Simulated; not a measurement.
# Simulated STM of Ir(111)-c(4x2)-Au, fcc site, part 2 of 3

Wanted: filled- and empty-state images of Ir(111)-c(4x2)-Au, fcc site.

Plane-wave DFT, r2SCAN, built-in PAW (the session's first sound run).

So far, work function, upper face (eV): step 2 (relaxing the slab) 4.30.

**3. Band densities for the images**

This step: plane-wave DFT, r2SCAN, built-in PAW; Tersoff-Hamann images.

In the Tersoff-Hamann model the current follows the density of the states between the Fermi level and the bias, at the tip's place. That density is a faint tail, so the mesh is dense, empty bands are added and converged tightly, and narrow windows give the spectrum.

The input, input.yaml:

```yaml
crystal:
  lattice:
    - [5.4305800795, 0.0, 0.0]
    - [0.0, 4.7030203061, 0.0]
    - [0.0, 0.0, 26.0010146748]
  atoms:
    - { symbol: Ir, position: [0.0, 0.0, 0.3269103189] }
    - { symbol: Ir, position: [0.25, 0.5, 0.3269103189] }
    - { symbol: Ir, position: [0.5, 0.0, 0.3269103189] }
    - { symbol: Ir, position: [0.75, 0.5, 0.3269103189] }
    - { symbol: Ir, position: [0.0, 0.66666667, 0.4121771849] }
    - { symbol: Ir, position: [0.25, 0.16666667, 0.4121771849] }
    - { symbol: Ir, position: [0.5, 0.66666667, 0.4121771849] }
    - { symbol: Ir, position: [0.75, 0.16666667, 0.4121771849] }
    - { symbol: Ir, position: [3.84237e-05, 0.3333852746, 0.4960725624] }
    - { symbol: Ir, position: [0.25, 0.8296622128, 0.4968115045] }
    - { symbol: Ir, position: [0.4999615763, 0.3333852746, 0.4960725624] }
    - { symbol: Ir, position: [0.75, 0.8361370818, 0.497701262] }
    - { symbol: Ir, position: [-0.0040078573, -0.0019917042, 0.5805927028] }
    - { symbol: Ir, position: [0.25, 0.503620153, 0.5804220737] }
    - { symbol: Ir, position: [0.5040078573, -0.0019917042, 0.5805927028] }
    - { symbol: Ir, position: [0.75, 0.4998968694, 0.5799703733] }
    - { symbol: Au, position: [0.25, 0.1662440638, 0.6639799134] }
kpoints:
  mp_grid: { grid: [12, 14, 1] }
hamiltonian:
  xc: r2scan
scf:
  occupations: { method: fermi_dirac, width: 0.05 }
  convergence: { dr2_threshold: 1.0e-09 }
  n_extra_bands: 33
efield:
  axis: 3
  dipole_correction: true
  ramp_position: 0.97
  ramp_width: 0.06
output:
  band_densities:
    - { e_range: [-0.1, 0] }
    - { e_range: [-0.5, 0] }
    - { e_range: [-1.0, 0] }
    - { e_range: [0, 0.1] }
    - { e_range: [0, 0.5] }
    - { e_range: [0, 1.0] }
    - { e_range: [-2.0, -1.8] }
    - { e_range: [-1.8, -1.6] }
    - { e_range: [-1.6, -1.4] }
    - { e_range: [-1.4, -1.2] }
    - { e_range: [-1.2, -1.0] }
    - { e_range: [-1.0, -0.8] }
    - { e_range: [-0.8, -0.6] }
    - { e_range: [-0.6, -0.4] }
    - { e_range: [-0.4, -0.2] }
    - { e_range: [-0.2, 0.0] }
    - { e_range: [0.0, 0.2] }
    - { e_range: [0.2, 0.4] }
    - { e_range: [0.4, 0.6] }
    - { e_range: [0.6, 0.8] }
    - { e_range: [0.8, 1.0] }
    - { e_range: [1.0, 1.2] }
    - { e_range: [1.2, 1.4] }
    - { e_range: [1.4, 1.6] }
    - { e_range: [1.6, 1.8] }
    - { e_range: [1.8, 2.0] }
  band_residual_tolerance: 0.0001
  dos: { projected: true, e_range: [-5, 4] }
  write_potential: true
  write_density: true
  volumetric_format: npy
```

Run with:

```
$ dft run input.yaml --threads 4 --pin off --max-ram 12288MiB --backend cpu --events-out ev --progress --plain --runs-dir out
```

Numbers of over 12 decimals in the logs are rounded to 6 here.

Output:

```text
[...]
Crystal: 17 atoms, lattice volume = 664.069 Å³
Basis set: ecut = 500 eV, 16873 PW (Γ), exchange–correlation on 160×144×768 points (64 copies of the dense FFT grid, shifted against one another)
Bands: 179, of which v1, the nominal top of the filled ones, is band 146 counted from 1 (145 counted from 0)
Symmetry: 2 space group operations
[...]
k-points: 56 of 168 (time reversal used)
[...]
SCF iter   1: F=—  HF=-204334.540697 eV  |F-HF|=—  |Δ(HF+E_count)|=         —  Δρ=9.82e-3  dr2=3.37e0  dr2_τ=5.61e-1  ethr=1.77e-3  p=0.207 e·Å  D=5.63e-2 V/Å  ΔV_dip=-1.46 eV  dr2_dipole=3.35e-1  V_vac-E_F(+/−)=4.06/5.52 eV  ⟨swp⟩=7.7  Hψ=40152  notcnv=0  defer=589
[...]
SCF iter  16: F=-204334.857554 eV  HF=-204334.857554 eV  |F-HF|=1.16e-9  |Δ(HF+E_count)|=  5.82e-11  Δρ=1.86e-7  dr2=9.53e-10  dr2_τ=4.19e-11  ethr=1.00e-12  p=0.182 e·Å  D=4.96e-2 V/Å  ΔV_dip=-1.29 eV  dr2_dipole=5.60e-12  V_vac-E_F(+/−)=4.29/5.58 eV  ⟨swp⟩=9.6  Hψ=29960  notcnv=0
SCF 1 converged in 16 iterations: F = -204334.857554 eV  dr2 = 9.53e-10
[...]
NSCF: frozen V_eff on 18 k-points
[...]
SCF converged after 16 iterations
an eigenvalue changed by more than its tolerance at an iteration that met the thresholds in force, so the SCF went on 2 times, its first undamped step at iteration 12: the last check found none over its tolerance
Free energy (F): -204334.857554 eV
[...]
Internal energy: -204334.711093 eV  (E = F + TS)
E sigma→0 (E₀):  -204334.784323 eV
Entropy (-TS):   -0.146460 eV (-8.615 meV/atom)
Fermi energy:    6.080058 eV
Dipole field:    D = 0.049598 V/Å  (p = 0.182019 e·Å, saw-weighted, corrected)
Work function:   Φ+ = 4.2874 eV   Φ− = 5.5770 eV
[...]
--- Band table (eV; the first three rows and the last of 56) ---
  k-point 0: bands = [... 142 lower, 6.1254, 6.1331, 6.2330, 6.3296, 6.3398, 6.6905, 6.8710, 6.8739, ... 29 higher]
  k-point 1: bands = [... 142 lower, 6.0735, 6.1260, 6.2834, 6.3462, 6.3520, 6.6652, 6.8772, 6.9251, ... 29 higher]
  k-point 2: bands = [... 142 lower, 5.7037, 6.1282, 6.2919, 6.3680, 6.5262, 6.5726, 6.6454, 6.7245, ... 29 higher]
  k-point 55: bands = [... 142 lower, 6.0154, 6.0165, 6.0404, 6.2168, 6.2385, 6.2929, 6.2978, 6.6158, ... 29 higher]
--- Band densities, each state counted as filled ---
  window                                       electrons  max residual (eV)  cut levels
  e_range: [-0.1, 0]                            1.583333             2.1e-6           0
  e_range: [-0.5, 0]                            7.226190             2.2e-6           0
  e_range: [-1, 0]                             17.928571             2.2e-6           0
  e_range: [0, 0.1]                             2.285714             7.3e-6           0
  e_range: [0, 0.5]                            10.035714             1.4e-5           0
  e_range: [0, 1]                              21.428571             4.9e-5           0
  e_range: [-2, -1.8]                           3.130952             1.8e-6           0
  e_range: [-1.8, -1.6]                         2.464286             2.2e-6           0
  e_range: [-1.6, -1.4]                         3.202381             2.1e-6           0
  e_range: [-1.4, -1.2]                         4.142857             2.1e-6           0
  e_range: [-1.2, -1]                           3.488095             2.0e-6           0
  e_range: [-1, -0.8]                           4.619048             1.9e-6           0
  e_range: [-0.8, -0.6]                         4.119048             2.0e-6           0
  e_range: [-0.6, -0.4]                         3.583333             2.2e-6           0
  e_range: [-0.4, -0.2]                         2.738095             2.1e-6           0
  e_range: [-0.2, 0]                            2.869048             2.2e-6           0
  e_range: [0, 0.2]                             3.904762             1.0e-5           0
  e_range: [0.2, 0.4]                           4.428571             1.4e-5           0
  e_range: [0.4, 0.6]                           3.726190             4.9e-5           0
  e_range: [0.6, 0.8]                           4.440476             4.8e-5           0
  e_range: [0.8, 1]                             4.928571             4.0e-5           0
  e_range: [1, 1.2]                             3.214286             4.4e-5           0
  e_range: [1.2, 1.4]                           2.440476             4.6e-5           0
  e_range: [1.4, 1.6]                           1.904762             4.6e-5           0
  e_range: [1.6, 1.8]                           1.392857             3.3e-5           0
  e_range: [1.8, 2]                             0.702381             3.8e-5           0
```

Run time: 20 min. Hardware: 4 threads of Arm Neoverse V2, shared host; peak memory 9.5 GiB; 79 min of CPU time.

The column dr2 measures how far the density is from self-consistency, as an energy; F and HF (Harris–Foulkes) agree once it is small.

This step gave:

* energy at zero smearing: -204334.7843 eV
* work function, upper face: 4.287 eV
* work function, lower face: 5.577 eV
* dipole along the normal: 0.1820 e·Å
* decay constant at -0.1 V: 1.228 Å⁻¹
* decay constant at -0.5 V: 1.223 Å⁻¹
* decay constant at -1 V: 1.232 Å⁻¹
* decay constant at +0.1 V: 1.147 Å⁻¹
* decay constant at +0.5 V: 1.134 Å⁻¹
* decay constant at +1 V: 1.071 Å⁻¹
* step between the vacuum levels: -1.290 eV

Tip height over the top atom over a1 and a2. Constant current at the density 8.154e-06 e/Å^3, sample bias +0.5 V.

Ten even steps from '_' (3.30 Å) to '@' (4.34 Å):
```
**##%%%%%%%%%%%%%%##**++==----::----==++
****##%%%%%%%%%%##****++==--::::::--==++
++****##########****++==--::......::--==
==++****######****++==--::..______..::--
==++++**********++++==--::..______..::--
==++++**********++++==--::..______..::--
==++++**********++++==--::..______..::--
==++****######****++====::....__....::==
++****##########****++==--::......::--==
**####%%%%%%%%%%####**++==--::::::--==++
**##%%%%%%%%%%%%%%##**++==----::----==++
##%%%%@@@@@@@@@@%%%%##**++==------==++**
##%%%%@@@@@@@@@@%%%%##**++====--====++**
##%%@@@@@@@@@@@@@@%%####**++======++**##
##%%@@@@@@@@@@@@@@%%####**++======++**##
##%%@@@@@@@@@@@@@@%%####**++======++**##
##%%%%@@@@@@@@@@%%%%##**++====--====++**
##%%%%@@@@@@@@@@%%%%##**++==------==++**
```
Columns: a1 from 0 to 0.95; rows upwards: a2 from 0 to 0.944.

Tip height over the top atom over a1 and a2. Constant current at the density 3.095e-05 e/Å^3, sample bias +1 V.

Ten even steps from '0' (3.29 Å) to '9' (4.35 Å):
```
67888888876543222345
67788888776543212345
56777777765432111234
55667776655421000124
45666666654321000123
45566666554321000123
45666666654321000123
55667776655421101124
56777777765432111234
67788888776543222345
67888888876543323345
78899999887654333456
78899999887654333456
78999999987654434456
78999999987754434457
78999999987654434456
78899999887654333456
78899999887654333456
```
Columns: a1 from 0 to 0.95; rows upwards: a2 from 0 to 0.944.

Tip height over the top atom over a1 and a2. Constant current at the density 7.179e-07 e/Å^3, sample bias -0.1 V.

Ten even steps from '0' (3.08 Å) to '9' (4.38 Å):
```
77889998877653222356
67788888776543212345
66778887766532101235
56677777665432000234
55667776655421000124
45666766654321000123
55667776655421000124
56677777665432101234
66777877766542111245
67788888776543212345
77888988877653222356
78899999887654323456
78999999987654333456
88999999988764333467
88999999988764333467
88999999988764333467
78999999987654323456
78899999887654323456
```
Columns: a1 from 0 to 0.95; rows upwards: a2 from 0 to 0.944.

Tip height over the top atom over a1 and a2. Constant current at the density 4.880e-06 e/Å^3, sample bias -1 V.

Values in Å, 12 rows by 16 columns, each cell a mean:
```
4.00 4.09 4.16 4.19 4.21 4.19 4.15 4.08 3.97 3.85 3.72 3.61 3.56 3.63 3.74 3.87
3.92 4.01 4.07 4.11 4.13 4.11 4.06 4.00 3.88 3.76 3.63 3.52 3.48 3.54 3.65 3.78
3.82 3.91 3.97 4.02 4.03 4.01 3.97 3.90 3.78 3.66 3.53 3.42 3.38 3.44 3.55 3.68
3.77 3.86 3.93 3.97 3.99 3.97 3.92 3.85 3.74 3.61 3.49 3.38 3.34 3.40 3.51 3.64
3.80 3.89 3.96 4.00 4.01 3.99 3.95 3.88 3.76 3.64 3.52 3.41 3.37 3.42 3.54 3.67
3.88 3.97 4.03 4.07 4.08 4.07 4.02 3.95 3.84 3.72 3.59 3.48 3.44 3.50 3.61 3.74
3.98 4.07 4.14 4.17 4.19 4.17 4.13 4.06 3.95 3.83 3.70 3.59 3.55 3.61 3.72 3.85
4.06 4.14 4.21 4.24 4.26 4.24 4.20 4.13 4.02 3.90 3.78 3.66 3.62 3.68 3.80 3.93
4.12 4.20 4.26 4.30 4.31 4.30 4.26 4.19 4.08 3.97 3.84 3.73 3.68 3.74 3.86 3.99
4.14 4.22 4.28 4.32 4.33 4.32 4.27 4.21 4.10 3.99 3.86 3.75 3.70 3.76 3.88 4.01
4.12 4.21 4.27 4.31 4.32 4.30 4.26 4.20 4.09 3.97 3.85 3.73 3.69 3.75 3.87 3.99
4.08 4.17 4.23 4.27 4.28 4.27 4.23 4.16 4.05 3.93 3.80 3.69 3.65 3.71 3.83 3.95
```
Columns: a1 from 0 to 0.95; rows upwards: a2 from 0 to 0.944.

Density over a1 and a2. Constant height 4 Å over the top atom, sample bias +1 V.

Ten even steps from '_' (0.97 × 1e-5 e/Å³) to '@' (7.10 × 1e-5 e/Å³):
```
--==++****##****++==--::....______....::
::--==++++++++++==--::::..__________..::
::----==========----::....__________....
..::----======----::....______________..
..::::----------::::....______________..
..::::----------::::....______________..
..::::----------::::....______________..
..::----======----::....______________..
::----==========----::....__________....
::--==++++**++++==--::::..__________..::
--==++****##****++==--::....______....::
==++**##%%%%%%##**++==--::....__....::--
==++##%%%%@@%%%%##++==--::..........::--
==**##%%@@@@@@%%##**==--::..........::--
++**##%%@@@@@@%%##**++--::..........::--
==**##%%@@@@@@%%##**==--::..........::--
==++##%%%%@@%%%%##++==--::..........::--
==++**####%%####**++==--::....__....::--
```
Columns: a1 from 0 to 0.95; rows upwards: a2 from 0 to 0.944.

The local density of states 4 A over the top atom by energy, zero at the Fermi level; values in e/(Å³ eV):

```csv
energy (eV),mean over the cell,over Au (atom 17),over Ir (atom 13)
-1.90,2.2e-6,5.7e-6,2.4e-6
-1.70,1.1e-6,3.0e-6,1.3e-6
-1.50,1.9e-6,5.6e-6,2.3e-6
-1.30,2.6e-6,7.3e-6,3.1e-6
-1.10,1.7e-6,4.1e-6,2.0e-6
-0.90,2.5e-6,6.2e-6,2.8e-6
-0.70,3.2e-6,7.8e-6,3.7e-6
-0.50,6.3e-6,1.5e-5,7.5e-6
-0.30,6.3e-6,1.6e-5,7.1e-6
-0.10,6.0e-6,1.6e-5,7.0e-6
-0.05,7.2e-6,2.0e-5,8.4e-6
0.05,1.3e-5,3.0e-5,1.5e-5
0.10,1.2e-5,3.0e-5,1.4e-5
0.30,1.9e-5,4.5e-5,2.1e-5
0.50,1.8e-5,3.9e-5,2.1e-5
0.70,3.5e-5,8.3e-5,4.0e-5
0.90,7.0e-5,1.6e-4,7.8e-5
1.10,4.7e-5,1.1e-4,5.5e-5
1.30,3.4e-5,7.5e-5,4.1e-5
1.50,1.4e-4,3.0e-4,1.5e-4
1.70,9.1e-5,2.3e-4,1.1e-4
1.90,5.8e-5,1.1e-4,6.6e-5
```

States from -0.1 to 0 eV. Table of planar mean of the window's density by height over the top atom:

```csv
height over the top atom (Å),planar mean of the window's density (e/Å³)
1.50,2.8e-4
1.75,1.6e-4
2.00,9.2e-5
2.25,5.1e-5
2.50,2.8e-5
2.75,1.5e-5
3.00,8.4e-6
3.25,4.5e-6
3.50,2.5e-6
3.75,1.3e-6
4.00,7.2e-7
4.25,3.9e-7
4.50,2.1e-7
4.75,1.1e-7
5.00,6.2e-8
5.25,3.4e-8
5.50,1.8e-8
5.75,1.0e-8
6.00,5.5e-9
6.25,3.0e-9
6.50,1.7e-9
6.75,9.1e-10
7.00,5.1e-10
```

Projected DOS per atom over height of the atomic layer and energy from the Fermi level. Layers: Ir4 Ir4 Ir4 Ir4 Au from below.

Ten even steps from '_' (0.03 states/eV) to '@' (4.97 states/eV), each cell a mean:
```
__________
__________
__________
__________
__________
__________
........__
::::::::..
::::::::__
::....::__
::......__
--::..--__
::....::__
::....::__
::....::::
::....::--
--....::++
--::::::##
------::@@
::::::::**
..::::::##
........--
```
Columns: height of the atomic layer (Å) from 8.5 to 17.3; rows upwards: energy from the Fermi level (eV) from -4.97 to 3.92.

Band density in the cb plane at fractional x = 0.250, with atoms of Ir and Au within 0.2 Å of it.

Ten steps, logarithmic in the rise over the least value, from '0' (0.000 Å⁻³) to '9' (0.075 Å⁻³), each cell a mean:
```
22111344332456653112211112332100000000000000
11110121112567663111111111221100000000000000
22210121102667642122222111110000000000000000
56531122111456532455543211000000000000000000
88763122110133213677765321000000000000000000
98995012110111114788775321110000000000000000
88985122210111103787774211221100000000000000
77652355531111112466652122332110000000000000
44322577752011211233321365443210000000000000
11113677752001110111101466543210000000000000
11113677763112210112111356554210000000000000
22112567653345431122210233553210000000000000
```
Columns run along c (16.0 Å, from fractional 0.31 to 0.93 of the cell), rows up along b (4.7 Å). Atoms in or near the plane, at fractional coordinates: Ir at (0.33, 0.50), Ir at (0.41, 0.17), Ir at (0.50, 0.83), Ir at (0.58, 0.50), Au at (0.66, 0.17).

Band density in the cb plane at fractional x = 0.250, with atoms of Ir and Au within 0.2 Å of it.

Values in Å⁻³, 7 rows by 16 columns, each cell a mean:
```
0.01 0.00 0.01 0.01 0.05 0.06 0.01 0.01 0.00 0.01 0.00 0.00 0.00 0.00 0.00 0.00
0.01 0.00 0.01 0.01 0.08 0.04 0.01 0.01 0.00 0.00 0.00 0.00 0.00 0.00 0.00 0.00
0.11 0.04 0.01 0.00 0.03 0.01 0.07 0.10 0.02 0.00 0.00 0.00 0.00 0.00 0.00 0.00
0.18 0.09 0.01 0.00 0.00 0.00 0.13 0.13 0.02 0.00 0.00 0.00 0.00 0.00 0.00 0.00
0.07 0.02 0.06 0.03 0.01 0.01 0.05 0.05 0.01 0.02 0.01 0.00 0.00 0.00 0.00 0.00
0.01 0.02 0.11 0.05 0.00 0.00 0.00 0.00 0.02 0.05 0.01 0.00 0.00 0.00 0.00 0.00
0.01 0.01 0.09 0.05 0.02 0.02 0.01 0.01 0.01 0.03 0.01 0.00 0.00 0.00 0.00 0.00
```
Columns run along c (16.0 Å, from fractional 0.31 to 0.93 of the cell), rows up along b (4.7 Å). Atoms in or near the plane, at fractional coordinates: Ir at (0.33, 0.50), Ir at (0.41, 0.17), Ir at (0.50, 0.83), Ir at (0.58, 0.50), Au at (0.66, 0.17).

Band density in the cb plane at fractional x = 0.250, with atoms of Ir and Au within 0.2 Å of it.

Ten steps, logarithmic in the rise over the least value, from '0' (0.00 Å⁻³) to '9' (0.48 Å⁻³), each cell a mean:
```
33322354433568863233331123332100000000000000
33221222113678874222321112221100000000000000
33321222224788764233333211110000000000000000
67652233323677644566764321000000000000000000
89974123322345325789986421100000000000000000
99985112211122125899986421111000000000000000
99985123321223215899985322221100000000000000
88764456653233313688763233443210000000000000
55434788873223321345431466554210000000000000
33224788873112211223211577654310000000000000
33224798874223321233311577664310000000000000
44323687764456642234421245654210000000000000
```
Columns run along c (16.0 Å, from fractional 0.31 to 0.93 of the cell), rows up along b (4.7 Å). Atoms in or near the plane, at fractional coordinates: Ir at (0.33, 0.50), Ir at (0.41, 0.17), Ir at (0.50, 0.83), Ir at (0.58, 0.50), Au at (0.66, 0.17).

By hand: a state at energy E under a flat barrier decays with κ = 0.512 √(barrier in eV) Å⁻¹. For the window at +0.1 V the mean barrier is 4.29 − (+0.05) = 4.24 eV, so κ = 1.05 Å⁻¹ for states at the zone centre; the fit gives 1.15 Å⁻¹. It is larger, as for states with momentum along the surface, which decay faster.

Over the biases and setpoints the corrugation runs from 1.0 to 1.3 Å.

[end of part 2 of 3]

[Logs are printed without paths, hosts, clocks, repeated set-up lines and the standing remarks that a program may print on its own settings, such as how far it seeks lower states.]

[Hosts, paths, dates, database ids (printed as entryN), source tags and the programs' standing remarks are cut or masked in the printed files.]
